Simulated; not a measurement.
# Relaxing HfO2, the end x = 0 of the monoclinic HfO2-TiO2 line (96 atoms), part 2 of 2

Wanted: the relaxed structure of HfO2, the end x = 0 of the monoclinic HfO2-TiO2 line (96 atoms) and its electronic structure.

Kohn-Sham DFT, PBE, PAW (set soft_2), plane waves.

The cell: 32 Hf and 64 O. The host structure and its lattice constant were typed by rule, without a check against the phase diagram. The levels lack spin–orbit coupling.

So far. Step 6 (K-mesh 3×3×2): Forces differ from those of the single point at the relaxed geometry by 0.041 meV/Å r.m.s. Step 7 (Coarser k-mesh (Γ alone)): Forces differ from those of the single point at the relaxed geometry by 5.5 meV/Å r.m.s.; the energy by +2.9 meV/atom and the pressure by +0.025 GPa.

### 8. Functional HSE06

HSE06 mixes in a quarter of exact exchange at short range, which counters self-interaction, at a higher cost.

This step: Kohn-Sham DFT, HSE06, PAW (set soft_2), plane waves.

File input.yaml:

```yaml
crystal:
  lattice:
    - [10.32208, 2.0e-05, -0.0071]
    - [2.0e-05, 10.42375, 2.0e-05]
    - [-1.78893, 1.0e-05, 10.55359]
  atoms:
    [... the 96 atom lines of step 5 ...]
kpoints:
  mp_grid: { grid: [1, 1, 1] }
hamiltonian:
  xc: hse06
scf:
  occupations: { method: fermi_dirac, width: 0.025 }
output:
  forces: true
  stress: true
  populations: true
  dos:
    method: { smearing: { sigma: 0.08 } }
    de: 0.05
    projected: { site_lists: { Hf: [Hf], O: [O] } }
  eigenvalues: true
```

Run with:

```console
> dft run input.yaml --threads 6 --pin off --max-ram 102400MiB --backend cuda --events-out ev --progress --plain --runs-dir out
```

The job ended after 57 s (1 × NVIDIA H100 80GB HBM3 with 6 threads of AMD EPYC 7R13 (Zen 3), shared host; peak memory 5.4 GiB; 4 min of CPU time).

That memory is the host's; the program planned up to 5.9 GiB on the GPU.

The program notes that the exchange threshold is loose for the stress and the SCF threshold is loose for the stress.

Geometry and reference: those of the coarser k-mesh.

Forces differ from the reference by 84 meV/Å r.m.s.; the pressure by -5.5 GPa and the gap by +1.6 eV. It took 8.8 times the reference's time.

The run gave:

```
free energy                                      : -539578.7063 eV
free energy per atom                             : -5620.6115 eV/atom
SCF cycles                                       : 23
pressure                                         : -5.479 GPa
r.m.s. force component                           : 0.08635 eV/Å
longest force                                    : 0.1926 eV/Å
Fermi energy                                     : 15.45 eV
gap (highest filled to lowest empty level) : 5.634 eV
spilling of the projection                       : 0.002836
```

Length of the force by element and coordination:

```csv
element,coordination,atoms,mean length of the force (eV/Å),spread,least,most
Hf,all,32,0.191,7.0e-4,0.190,0.193
O,all,64,0.124,5.0e-4,0.122,0.125
O,3,32,0.124,5.0e-4,0.123,0.125
O,4,32,0.123,4.0e-4,0.122,0.124
```

Löwdin charges by element and coordination (they lack the spilled electrons, 0.036 e an atom on average):

```csv
element,coordination,atoms,mean charge (e),spread,least,most
Hf,all,32,1.58,0,1.58,1.58
O,all,64,-0.737,0.022,-0.759,-0.715
O,3,32,-0.715,0,-0.715,-0.715
O,4,32,-0.759,0,-0.759,-0.759
```

Density of states as counts of states in windows of 1 eV (from the Fermi level), total and the larger projections:

```csv
from (eV),to (eV),total,O p,Hf d,Hf f
-18,-17,0.0,0.0,0.0,0.0
-17,-16,0.8,0.0,0.0,0.8
-16,-15,447.3,0.9,0.2,445.1
-15,-9,0.0,0.0,0.0,0.0
-9,-8,12.4,8.7,2.5,0.0
-8,-7,70.3,50.7,15.8,0.1
-7,-6,65.0,49.0,12.4,0.1
-6,-5,73.5,61.4,8.6,0.2
-5,-4,85.2,74.7,7.6,0.2
-4,-3,73.5,68.6,3.2,0.2
-3,-2,4.1,4.0,0.0,0.0
-2,2,0.0,0.0,0.0,0.0
2,3,2.1,0.2,1.8,0.0
3,4,43.0,4.2,36.2,0.0
4,5,62.6,6.6,50.2,0.0
```

Between -26 and -18 eV lie 128 more states.

The stored curve holds about 960 of the 1216 electrons; the rest, give or take the few that broadening carries across the Fermi level, lie in deeper levels below its range.

The levels nearest the highest filled one (over half full), pooled over k-points and spins:

```csv
level less the highest filled one (eV),occupation
-0.496,2
-0.486,2
-0.486,2
-0.234,2
-0.0879,2
0,2
5.63,0
5.95,0
5.95,0
6.10,0
6.10,0
6.15,0
```

### 9. Functional r2SCAN (500 eV)

The meta-GGA r2SCAN uses the kinetic energy density as well as the density and its gradient. Besides, the cutoff goes from 420 to 500 eV.

This step: Kohn-Sham DFT, r2SCAN, PAW (set soft_2), plane waves.

input.yaml: that of step 8 with these lines changed.

```diff
@@ -8,5 +8,5 @@
 kpoints:
-  mp_grid: { grid: [1, 1, 1] }
+  mp_grid: { grid: [2, 2, 2] }
 hamiltonian:
-  xc: hse06
+  xc: r2scan
 scf:
```

Wall time 15 s (1 × NVIDIA H100 80GB HBM3 with 6 threads); peak memory 3.7 GiB.

That memory is the host's.

Geometry and reference: those of the single point at the relaxed geometry.

Forces differ from those of the single point at the relaxed geometry by 42 meV/Å r.m.s.; the pressure by -5.5 GPa and the gap by +0.50 eV.

### 10. Cost against change

Each row is set against the single point at the relaxed geometry (Kohn-Sham DFT, PBE, PAW (set soft_2), plane waves; r.m.s. force component 7.0e-4 eV/Å). Energies are set beside the reference only for runs with its functional, potentials and electron count. Times are for 1 × NVIDIA H100 80GB HBM3 with 6 threads of AMD EPYC 7R13 (Zen 3), shared host. The reference's time includes grids, which some other runs skip.

```csv
run,"Δ force, r.m.s. (meV/Å)",Δ energy (meV/atom),Δ pressure (GPa),Δ gap (eV),cycles,time,host memory (GiB)
reference,-,-,-,-,9,23 s,3.1
k-mesh 3×3×2,0.041,-0.0212,-6.0e-4,0,9,24 s,3.1
coarser k-mesh (Γ alone),5.54,2.93,0.0253,-0.0025,9,6.5 s,1.2
functional r2SCAN (500 eV),42.1,-,-5.52,0.500,9,15 s,3.7
```

### 11. Outcome

| Quantity | Value |
| --- | --- |
| energy change in the relaxation | -12.27 meV/atom |
| r.m.s. displacement | 0.042 Å |
| largest displacement | 0.083 Å |
| free energy per atom | -5620.5600 eV/atom |
| density | 9.851 g/cm³ |
| pressure | 0.01229 GPa |
| r.m.s. force component | 0.0007 eV/Å |
| gap (highest filled to lowest empty level) | 4.04 eV |
| wall time of the 7 DFT runs | 3.5 min |

**Reading.** Relaxation lowers the energy by 12.3 meV/atom and moves atoms by 0.042 Å r.m.s.; the r.m.s. force component goes from 0.41 to 7.0e-4 eV/Å. Displacements are taken in the final cell, so they leave out its strain. By the final cutoffs no bond was broken or made. The cell grew by 1.4 % in volume. From the first step to the last the energy fell by 1.178 eV, across changes of basis, and the largest move was 0.08 Å (O65). Judged within 0.08 Å, the space group went from P1 to P2_1/c. The O-Hf bonds go from 2.153 Å (spread 0.080) to 2.163 Å (spread 0.079). Counting bonds as in the table, all Hf atoms have 7 and 50 % of O atoms have 3 and as many 4 bonded neighbours. The highest filled and lowest empty levels differ by 4.04 eV (on the run's k-points); a semilocal functional tends to put such gaps too low.

The change to functional r2SCAN (500 eV) moves the forces by 42 meV/Å r.m.s.

[Logs are printed without paths, hosts, clocks, repeated set-up lines and the standing remarks that a program may print on its own settings, such as how far it seeks lower states.]

[Hosts, paths, dates, database ids (printed as entryN), source tags and the programs' standing remarks are cut or masked in the printed files.]
